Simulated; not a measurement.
# The 2H-WSSe monolayer under a gate

Wanted: Fermi level and gate voltage of the 2H-WSSe monolayer as it is charged.

Main program and level: unnamed code; plane-wave DFT, PBE-D3(BJ), built-in PAW.

### Step 1. Starting point

The cell holds 3 atoms: 1 Se, 1 W and 1 S. Its edges and angles: a = 3.250 Å, b = 3.250 Å, c = 38.205 Å, α = 90.0°, β = 90.0°, γ = 120.0°. Vacuum lies along c.

### Step 2. Relaxing the slab

The starting cell is a guess, so the in-plane lattice and the atoms are relaxed first, with the slab cut off from its images along the normal.

Contents of input.yaml:

```yaml
crystal:
  lattice:
    - [3.25, 0.0, 0.0]
    - [-1.625, 2.8145825623, 0.0]
    - [0.0, 0.0, 38.2048128075]
  atoms:
    - { symbol: Se, position: [0.3333333333, 0.6666666667, 0.4528225302] }
    - { symbol: W, position: [0.0, 0.0, 0.5028350755] }
    - { symbol: S, position: [0.3333333333, 0.6666666667, 0.5471774698] }
  periodic: [true, true, false]
kpoints:
  mp_grid: { grid: [12, 12, 1] }
hamiltonian:
  xc: pbe
  dispersion: d3bj
scf:
  occupations: { method: fermi_dirac, width: 0.05 }
  convergence: { dr2_threshold: 1.0e-09 }
relax:
  f_tol: 0.004
  max_steps: 90
  cell: {}
output:
  write_potential: true
  write_density: true
  volumetric_format: npy
```

On the command line:

```sh
$ dft run input.yaml --threads 4 --pin off --max-ram 6144MiB --backend cpu --events-out ev --progress --plain --runs-dir out
```

Numbers of over 12 decimals in the logs are rounded to 6 here.

Log:

```text
Warning: relax.cell: scf.convergence.dr2_threshold = 1e-9 eV is looser than the 1.62082495149e-10 eV advised for a relaxation that steers and ends on the stress (1e-10 eV for each atom of the cell: 3, times the square of relax.cell.stress_2d_tol = 0.05 N/m over 13.6 Å (the atoms' height at the walk's start and 5 Å past either face), 3.675e-2 GPa, over a crystal's default 0.05). What an SCF threshold leaves in a stress goes as its square root, and in the free energy as the threshold itself, and one threshold admits the most on a small cell: [figures from the program's tests cut] Set scf.convergence.dr2_threshold to 1.62082495149e-10 eV or tighter. [rest of the remark cut]
Engine: dft, aarch64-unknown-linux-gnu
Pseudopotentials: kind: paw
Pseudopotential: Se, paw, valence charge 16, recommended cutoff 420 eV (normal), Se.paw
Pseudopotential: W, paw, valence charge 14, recommended cutoff 420 eV (normal), W.paw
Pseudopotential: S, paw, valence charge 6, recommended cutoff 420 eV (normal), S.paw
Functional definition: PBE
  parameter kappa = 0.804
  parameter beta = 0.066725
  exchange = pbe_x(kappa = kappa, mu = beta*pi^2/3)
  correlation = pbe_c(beta = beta)
Crystal: 3 atoms, lattice volume = 349.474 Å³
Basis set: ecut = 420 eV, 6943 PW (Γ), exchange–correlation on 48×48×512 points (8 copies of the dense FFT grid, shifted against one another)
Bands: 22, of which v1, the nominal top of the filled ones, is band 18 counted from 1 (17 counted from 0)
Symmetry: 6 space group operations
Space group: P3m1 (ITA 156), of the structure as read, at distance tolerance 7.0e-5 Å
k-points: 19 of 144 (time reversal used)
Non-local potential: Se, projectors of the file, l = 0: 2, l = 1: 2, l = 2: 3, l = 3: 1
Non-local potential: W, projectors of the file, l = 0: 3, l = 1: 2, l = 2: 2, l = 3: 1
Non-local potential: S, projectors of the file, l = 0: 2, l = 1: 2, l = 2: 2
PAW form: soft (Blöchl's): semilocal exchange-correlation on the pseudo side does not see the compensation charge
PAW one-centre angular grid: Se, 590 points (default); XC on 64 Gauss nodes
PAW one-centre angular grid: W, 590 points (default); XC on 64 Gauss nodes
PAW one-centre angular grid: S, 110 points (default); XC on 64 Gauss nodes
Initial density: superposition of atomic densities (neutral atoms: chi_scale 0, normalization atom), corrected by the library's trained network
Initial wavefunctions: pseudopotential atomic-orbital guess
Functional: x = pbe(κ = 0.804, μ = 0.219515), c = pbe(β = 0.066725)
SCF iter   1: F=—  HF=-16758.460566 eV  |F-HF|=—  |Δ(HF+E_count)|=         —  Δρ=2.86e-3  dr2=2.27e-1  ethr=1.77e-3  ⟨swp⟩=13.6  Hψ=3214  notcnv=0
preconditioner: auto → Resta (q_TF=auto, 1.868 Å⁻¹)  ε∞=2.2  [insulator: Δε(μ)=1.224 eV  Ē_g=7.748 eV  σ=0.050 eV  W_gap=1.00  n_scr=22 (ndim 8)  ℏωp=8.4 eV  f_vac=0.803  D(μ)=0.00/eV (n_scr^D=0)  ε∞_Penn≈2.2  vacuum switching on, ρ_ref=4.4e-3 e/Å³]
SCF iter   2: F=—  HF=-16758.545268 eV  |F-HF|=—  |Δ(HF+E_count)|=   8.47e-2  Δρ=5.53e-3  dr2=1.33e0  ethr=6.31e-4  ⟨swp⟩=4.2  Hψ=894  notcnv=0  recentre
SCF iter   3: F=—  HF=-16758.449415 eV  |F-HF|=—  |Δ(HF+E_count)|=   9.59e-2  Δρ=1.41e-3  dr2=7.94e-3  ethr=6.31e-4  ⟨swp⟩=3.4  Hψ=723  notcnv=0
SCF iter   4: F=—  HF=-16758.454135 eV  |F-HF|=—  |Δ(HF+E_count)|=   4.72e-3  Δρ=5.98e-4  dr2=3.59e-3  ethr=2.21e-5  ⟨swp⟩=3.9  Hψ=1190  notcnv=0
SCF iter   5: F=—  HF=-16758.453596 eV  |F-HF|=—  |Δ(HF+E_count)|=   5.40e-4  Δρ=2.28e-4  dr2=7.07e-4  ethr=9.98e-6  ⟨swp⟩=2.3  Hψ=536  notcnv=0
SCF iter   6: F=—  HF=-16758.453500 eV  |F-HF|=—  |Δ(HF+E_count)|=   9.51e-5  Δρ=1.67e-4  dr2=1.78e-4  ethr=1.96e-6  ⟨swp⟩=3.3  Hψ=796  notcnv=0
SCF iter   7: F=—  HF=-16758.453467 eV  |F-HF|=—  |Δ(HF+E_count)|=   3.34e-5  Δρ=2.07e-5  dr2=4.35e-6  ethr=4.94e-7  ⟨swp⟩=3.4  Hψ=881  notcnv=0
SCF iter   8: F=—  HF=-16758.453456 eV  |F-HF|=—  |Δ(HF+E_count)|=   1.06e-5  Δρ=4.77e-6  dr2=1.09e-7  ethr=1.21e-8  ⟨swp⟩=3.5  Hψ=758  notcnv=0
SCF iter   9: F=—  HF=-16758.453455 eV  |F-HF|=—  |Δ(HF+E_count)|=   1.22e-6  Δρ=1.09e-6  dr2=9.10e-9  ethr=3.03e-10  ⟨swp⟩=3.7  Hψ=984  notcnv=0
SCF iter  10: F=—  HF=-16758.453455 eV  |F-HF|=—  |Δ(HF+E_count)|=   1.10e-8  Δρ=4.58e-7  dr2=1.58e-9  ethr=2.53e-11  ⟨swp⟩=3.2  Hψ=915  notcnv=0
SCF iter  11: F=-16758.453455 eV  HF=-16758.453455 eV  |F-HF|=8.73e-10  |Δ(HF+E_count)|=   4.73e-9  Δρ=1.70e-7  dr2=5.73e-10  ethr=2.78e-12  ⟨swp⟩=12.9  Hψ=3183  notcnv=0
SCF 1 converged in 11 iterations: F = -16758.453455 eV  dr2 = 5.73e-10
  greatest PAW one-centre occupation: 1.000 electrons in one spin orbital (limit 2), on the Se atom at site 0 (counted from 0), in its partial waves of l = 2
relax step   1: F+E_penalty+E_count = -16758.45345527 eV  Δ(F+E_penalty+E_count) = +0.000e0 eV  max|allowed force component| = 2.695e0 eV/Å  Δτ_max = 0.0000 Å  P = -6.500 N/m  Ω = 349.474 Å³  fix = [c, alpha, beta]  reactions: c +0.000 N/m  (11 SCF iters, accepted)
Crystal: 3 atoms, lattice volume = 346.527 Å³
Basis set: ecut = 420 eV, 6907 PW (Γ), exchange–correlation on 48×48×512 points (8 copies of the dense FFT grid, shifted against one another)
Initial density: handed on by an earlier stage of this run
Initial wavefunctions: those handed on with the density
iter 1 solved again at ethr=6.67e-4 eV; its pass at ethr=3.10e-3 eV (dr2=2.40e-1 eV) is discarded
SCF iter   1: F=—  HF=-16759.009492 eV  |F-HF|=—  |Δ(HF+E_count)|=         —  Δρ=6.24e-3  dr2=2.46e-1  ethr=6.67e-4  ⟨swp⟩=2.1  Hψ=3531  notcnv=0
preconditioner: auto → Resta (q_TF=auto, 1.871 Å⁻¹)  ε∞=2.0  [insulator: Δε(μ)=1.637 eV  Ē_g=8.420 eV  σ=0.050 eV  W_gap=1.00  n_scr=22 (ndim 8)  ℏωp=8.5 eV  f_vac=0.814  D(μ)=0.00/eV (n_scr^D=0)  ε∞_Penn≈2.0  vacuum switching on, ρ_ref=5.1e-3 e/Å³]
SCF iter   2: F=—  HF=-16758.998415 eV  |F-HF|=—  |Δ(HF+E_count)|=   1.11e-2  Δρ=4.43e-3  dr2=2.13e-1  ethr=6.67e-4  ⟨swp⟩=3.9  Hψ=898  notcnv=0
SCF iter   3: F=—  HF=-16758.966451 eV  |F-HF|=—  |Δ(HF+E_count)|=   3.20e-2  Δρ=1.96e-3  dr2=1.25e-2  ethr=5.92e-4  ⟨swp⟩=2.4  Hψ=739  notcnv=0
SCF iter   4: F=—  HF=-16758.969822 eV  |F-HF|=—  |Δ(HF+E_count)|=   3.37e-3  Δρ=1.17e-3  dr2=4.19e-2  ethr=3.47e-5  ⟨swp⟩=3.6  Hψ=998  notcnv=0
SCF iter   5: F=—  HF=-16758.965960 eV  |F-HF|=—  |Δ(HF+E_count)|=   3.86e-3  Δρ=3.66e-4  dr2=8.08e-4  ethr=3.47e-5  ⟨swp⟩=2.8  Hψ=666  notcnv=0
SCF iter   6: F=—  HF=-16758.965894 eV  |F-HF|=—  |Δ(HF+E_count)|=   6.62e-5  Δρ=1.30e-4  dr2=1.09e-4  ethr=2.24e-6  ⟨swp⟩=3.8  Hψ=959  notcnv=0
SCF iter   7: F=—  HF=-16758.965876 eV  |F-HF|=—  |Δ(HF+E_count)|=   1.79e-5  Δρ=3.92e-5  dr2=1.22e-5  ethr=3.03e-7  ⟨swp⟩=3.3  Hψ=891  notcnv=0
SCF iter   8: F=—  HF=-16758.965884 eV  |F-HF|=—  |Δ(HF+E_count)|=   8.16e-6  Δρ=1.14e-5  dr2=8.51e-7  ethr=3.38e-8  ⟨swp⟩=2.3  Hψ=624  notcnv=0
SCF iter   9: F=—  HF=-16758.965881 eV  |F-HF|=—  |Δ(HF+E_count)|=   2.57e-6  Δρ=1.72e-6  dr2=1.36e-8  ethr=2.36e-9  ⟨swp⟩=3.7  Hψ=946  notcnv=0
SCF iter  10: F=—  HF=-16758.965881 eV  |F-HF|=—  |Δ(HF+E_count)|=   2.99e-8  Δρ=8.51e-7  dr2=3.76e-9  ethr=3.77e-11  ⟨swp⟩=3.8  Hψ=1008  notcnv=0
SCF iter  11: F=-16758.965881 eV  HF=-16758.965881 eV  |F-HF|=1.49e-10  |Δ(HF+E_count)|=   1.74e-9  Δρ=1.83e-7  dr2=1.41e-10  ethr=2.78e-12  ⟨swp⟩=10.5  Hψ=3674  notcnv=0
SCF 2 converged in 11 iterations: F = -16758.965881 eV  dr2 = 1.41e-10
relax step   2: F+E_penalty+E_count = -16758.96588139 eV  Δ(F+E_penalty+E_count) = -5.124e-1 eV  max|allowed force component| = 8.750e-1 eV/Å  Δτ_max = 0.1967 Å  P = -0.602 N/m  Ω = 346.527 Å³  energy of the carried Pulay correction = +7.241e-5 eV  fix = [c, alpha, beta]  reactions: c +0.000 N/m  (11 SCF iters, accepted)
Crystal: 3 atoms, lattice volume = 343.611 Å³
Basis set: ecut = 420 eV, 6811 PW (Γ), exchange–correlation on 48×48×512 points (8 copies of the dense FFT grid, shifted against one another)
iter 1 solved again at ethr=8.47e-6 eV; its pass at ethr=3.10e-3 eV (dr2=3.05e-3 eV) is discarded
SCF iter   1: F=—  HF=-16758.980895 eV  |F-HF|=—  |Δ(HF+E_count)|=         —  Δρ=6.94e-4  dr2=3.17e-3  ethr=8.47e-6  ⟨swp⟩=3.7  Hψ=3793  notcnv=0
preconditioner: auto → Resta (q_TF=auto, 1.873 Å⁻¹)  ε∞=2.0  [insulator: Δε(μ)=1.794 eV  Ē_g=8.518 eV  σ=0.050 eV  W_gap=1.00  n_scr=22 (ndim 8)  ℏωp=8.5 eV  f_vac=0.811  D(μ)=0.00/eV (n_scr^D=0)  ε∞_Penn≈2.0  vacuum switching on, ρ_ref=5.3e-3 e/Å³]
SCF iter   2: F=—  HF=-16758.981201 eV  |F-HF|=—  |Δ(HF+E_count)|=   3.06e-4  Δρ=5.24e-4  dr2=8.64e-3  ethr=8.47e-6  ⟨swp⟩=2.7  Hψ=726  notcnv=0  recentre
SCF iter   3: F=—  HF=-16758.980566 eV  |F-HF|=—  |Δ(HF+E_count)|=   6.35e-4  Δρ=4.18e-4  dr2=1.06e-3  ethr=8.47e-6  ⟨swp⟩=2.7  Hψ=622  notcnv=0
SCF iter   4: F=—  HF=-16758.980451 eV  |F-HF|=—  |Δ(HF+E_count)|=   1.16e-4  Δρ=1.06e-4  dr2=2.77e-5  ethr=2.95e-6  ⟨swp⟩=2.7  Hψ=604  notcnv=0
SCF iter   5: F=—  HF=-16758.980461 eV  |F-HF|=—  |Δ(HF+E_count)|=   9.72e-6  Δρ=4.22e-5  dr2=1.27e-5  ethr=7.70e-8  ⟨swp⟩=3.5  Hψ=987  notcnv=0
SCF iter   6: F=—  HF=-16758.980460 eV  |F-HF|=—  |Δ(HF+E_count)|=   6.42e-8  Δρ=1.78e-5  dr2=8.51e-7  ethr=3.52e-8  ⟨swp⟩=2.7  Hψ=600  notcnv=0
SCF iter   7: F=—  HF=-16758.980457 eV  |F-HF|=—  |Δ(HF+E_count)|=   3.09e-6  Δρ=5.11e-6  dr2=8.84e-8  ethr=2.36e-9  ⟨swp⟩=3.9  Hψ=1079  notcnv=0
SCF iter   8: F=—  HF=-16758.980457 eV  |F-HF|=—  |Δ(HF+E_count)|=   3.45e-8  Δρ=1.65e-6  dr2=8.63e-9  ethr=2.45e-10  ⟨swp⟩=2.9  Hψ=824  notcnv=0
SCF iter   9: F=-16758.980457 eV  HF=-16758.980457 eV  |F-HF|=4.26e-9  |Δ(HF+E_count)|=   1.81e-8  Δρ=5.25e-7  dr2=8.27e-10  ethr=2.78e-12  ⟨swp⟩=11.3  Hψ=3962  notcnv=0
SCF 3 converged in 9 iterations: F = -16758.980457 eV  dr2 = 8.27e-10
relax step   3: F+E_penalty+E_count = -16758.98045746 eV  Δ(F+E_penalty+E_count) = -1.458e-2 eV  max|allowed force component| = 6.412e-2 eV/Å  Δτ_max = 0.0205 Å  P = -0.175 N/m  Ω = 343.611 Å³  energy of the carried Pulay correction = +1.446e-4 eV  fix = [c, alpha, beta]  reactions: c +0.000 N/m  (9 SCF iters, accepted)
[...]
relax step   4: F+E_penalty+E_count = -16758.98062913 eV  Δ(F+E_penalty+E_count) = -1.717e-4 eV  max|allowed force component| = 1.327e-2 eV/Å  Δτ_max = 0.0030 Å  P = +0.050 N/m  Ω = 343.225 Å³  energy of the carried Pulay correction = +1.542e-4 eV  fix = [c, alpha, beta]  reactions: c +0.000 N/m  (8 SCF iters, accepted)
[...]
relax step   5: F+E_penalty+E_count = -16758.98063576 eV  Δ(F+E_penalty+E_count) = -6.628e-6 eV  max|allowed force component| = 1.067e-3 eV/Å  Δτ_max = 0.0005 Å  P = +0.000 N/m  Ω = 343.325 Å³  energy of the carried Pulay correction = +1.517e-4 eV  fix = [c, alpha, beta]  reactions: c +0.000 N/m  (6 SCF iters, accepted)
Initial wavefunctions: pseudopotential atomic-orbital guess (no wavefunctions were taken with the density)
iter 1 solved again at ethr=1.05e-7 eV; its pass at ethr=3.10e-3 eV (dr2=3.77e-5 eV) is discarded
SCF iter   1: F=—  HF=-16758.980458 eV  |F-HF|=—  |Δ(HF+E_count)|=         —  Δρ=1.18e-5  dr2=6.97e-8  ethr=1.05e-7  ⟨swp⟩=7.1  Hψ=5605  notcnv=0
SCF iter   2: F=—  HF=-16758.980459 eV  |F-HF|=—  |Δ(HF+E_count)|=   9.15e-7  Δρ=6.00e-6  dr2=1.84e-8  ethr=1.94e-10  ⟨swp⟩=4.5  Hψ=1174  notcnv=0
SCF iter   3: F=—  HF=-16758.980459 eV  |F-HF|=—  |Δ(HF+E_count)|=   1.45e-8  Δρ=1.30e-6  dr2=4.11e-8  ethr=5.11e-11  ⟨swp⟩=3.0  Hψ=847  notcnv=0
SCF iter   4: F=—  HF=-16758.980459 eV  |F-HF|=—  |Δ(HF+E_count)|=   3.20e-9  Δρ=7.41e-7  dr2=4.31e-9  ethr=5.11e-11  ⟨swp⟩=3.0  Hψ=640  notcnv=0
SCF iter   5: F=-16758.980459 eV  HF=-16758.980459 eV  |F-HF|=3.97e-10  |Δ(HF+E_count)|=  3.64e-12  Δρ=2.22e-7  dr2=1.31e-10  ethr=2.78e-12  ⟨swp⟩=14.7  Hψ=3877  notcnv=0
SCF 6 converged in 5 iterations: F = -16758.980459 eV  dr2 = 1.31e-10
relax step   6: F+E_penalty+E_count = -16758.98045890 eV  Δ(F+E_penalty+E_count) = +1.769e-4 eV  max|allowed force component| = 9.890e-4 eV/Å  Δτ_max = 0.0000 Å  P = +0.003 N/m  Ω = 343.325 Å³  fix = [c, alpha, beta]  reactions: c +0.000 N/m  stress off target by 2.86e-3 N/m on what of the cell is left free  SCF on the basis re-selected at this cell (its energy is not comparable with the rows above)  (5 SCF iters)
basis re-selected at this cell: Δ(F+E_penalty+E_count) = +1.769e-4 eV, ΔP = +0.003 N/m vs the last step (what re-selecting the basis moved, of the pressure what is left beyond the Pulay correction that the steps carried, after the strain that the cell walked since its last selection, with what the two solves' SCF thresholds leave and, on support functions, any second-order correction that the steps lacked; it is no m [...]
SCF converged after 5 iterations
Free energy (F): -16758.980459 eV
Harris-Foulkes:  -16758.980459 eV  (|F-HF|=3.97e-10)
Internal energy: -16758.980459 eV  (E = F + TS)
E sigma→0 (E₀):  -16758.980459 eV
Fermi energy:    -4.528079 eV
--- Per-component energies (eV) ---
  E_band       = -1141.771800
  E_kinetic    = 677.654168
  E_local      = -108326.640764  (includes V_loc(G=0)·N_el)
  E_nonlocal   = -566.421746
  E_hartree    = 53705.341532
  E_xc         = -469.180055
  E_vxc        = -425.657627  (∫ρ·V_xc dr)
  E_paw        = -11074.258199  (= ΣΔE_a)
  E_vpaw       = 88.611226  (= ΣTr[D̂ρ^β])
  E_aug_tail   = -0.000667  (compensation charges beyond the density's cutoff)
  E_ewald      = 49295.496589
  E_disp       = -0.971315  (pairwise vdW)
  E_smearing   = -0.000000  (= −TS)
  E_closure    = 0.000000  (closes the sum)
  Σ components = -16758.980459   (vs F -16758.980459, Δ=0.00e0)
--- Forces (eV/Å), atoms counted from 1 ---
  atom   1  Se     0.00000000    -0.00000000     0.00067471
  atom   2  W      0.00000000     0.00000000     0.00031640
  atom   3  S      0.00000000     0.00000000    -0.00098791
  max |Σ_I F_I| component: 3.20e-6 eV/Å
--- 2D stress c σ (N/m, compression-positive) ---
        0.002864       0.000000       0.000000
        0.000000       0.002864       0.000000
        0.000000       0.000000       0.000000
  P = ½ c Tr σ = 0.0029 N/m
--- Band table (eV; the first three rows and the last of 19) ---
  k-point 0: bands = [... 14 lower, -7.7013, -6.6055, -6.6055, -5.5453, -2.4177, -2.4177, -2.1755, -2.1755]
  k-point 1: bands = [... 14 lower, -7.8369, -6.7594, -6.6423, -5.5796, -2.6238, -2.5325, -2.3712, -2.1503]
  k-point 2: bands = [... 14 lower, -7.8160, -7.0252, -6.8237, -5.7933, -3.2030, -2.6181, -2.5820, -1.7357]
  k-point 18: bands = [... 14 lower, -9.1916, -8.6925, -7.7692, -5.3932, -3.5801, -2.3291, -1.5778, -0.0597]
  the weakly bound empty levels are not read free of the cell's end (no_gap_told)
--- Relaxed structure (5 steps of the walk, 5 accepted, 1 SCFs on fresh bases) ---
  F+E_penalty+E_count = -16758.98045890 eV   max|allowed force component| = 9.890e-4 eV/Å   (the final SCF, on the basis selected at the relaxed cell)
  cell:  # Å, volume = 343.3253 Å³
    - [3.221281, 0.0, 0.0]
    - [-1.610640, 2.789711, 0.0]
    - [0.0, 0.0, 38.2048128075]
  atoms:
    - { symbol: Se, position: [0.333333, 0.666667, 0.457500] }
    - { symbol: W, position: [0.0, -3.700743415524894e-17, 0.502477] }
    - { symbol: S, position: [0.333333, 0.666667, 0.542858] }
```

Run time: 24 s. Hardware: 4 threads of Arm Neoverse V1, shared host; peak memory 0.64 GiB.

Relaxation path:

```
step  energy less that of the first step (eV)  largest force component (eV/Å)  volume (Å³)
   1                                   0.0000                          2.6948       349.47
   2                                  -0.5124                          0.8750       346.53
   3                                  -0.5270                          0.0641       343.61
   4                                  -0.5272                          0.0133       343.22
   5                                  -0.5272                          0.0011       343.33
  6*                                  -0.5270                          0.0010       343.33
```

Relaxation steps marked * repeat the geometry before them on a plane-wave basis chosen anew for their cell, so energy and pressure can jump there.

Forces are held to the 6 operations that the run works with; a distortion that breaks them can't arise in this run.

```
cell as run  before  after  change
      a (Å)   3.250  3.221  -0.9 %
      b (Å)   3.250  3.221  -0.9 %
```

The atoms that moved most (Å, along periodic axes as changes of fractional coordinates times the final cell, across vacuum about the mean position):

```
atom     dx     dy      dz  length
 Se1  0.000  0.000   0.179   0.179
  S3  0.000  0.000  -0.165   0.165
  W2  0.000  0.000  -0.014   0.014
```

The relaxed structure:

```xyz
3
Lattice="3.2213 0.0000 0.0000 -1.6106 2.7897 0.0000 0.0000 0.0000 38.2048" Properties=species:S:1:pos:R:3
Se    0.0000    1.8598   17.4787
W     0.0000    0.0000   19.1970
S     0.0000    1.8598   20.7398
```

The lattice constant a goes from 3.250 to 3.221 Å.

[end of part 1 of 4]

[Logs are printed without paths, hosts, clocks, repeated set-up lines and the standing remarks that a program may print on its own settings, such as how far it seeks lower states.]

[Hosts, paths, dates, database ids (printed as entryN), source tags and the programs' standing remarks are cut or masked in the printed files.]

[Maps of the electrostatic potential energy from the program leave out the sawtooth potential of an applied field or a dipole correction, so their vacuum need not be flat; planar profiles and work functions include it.]
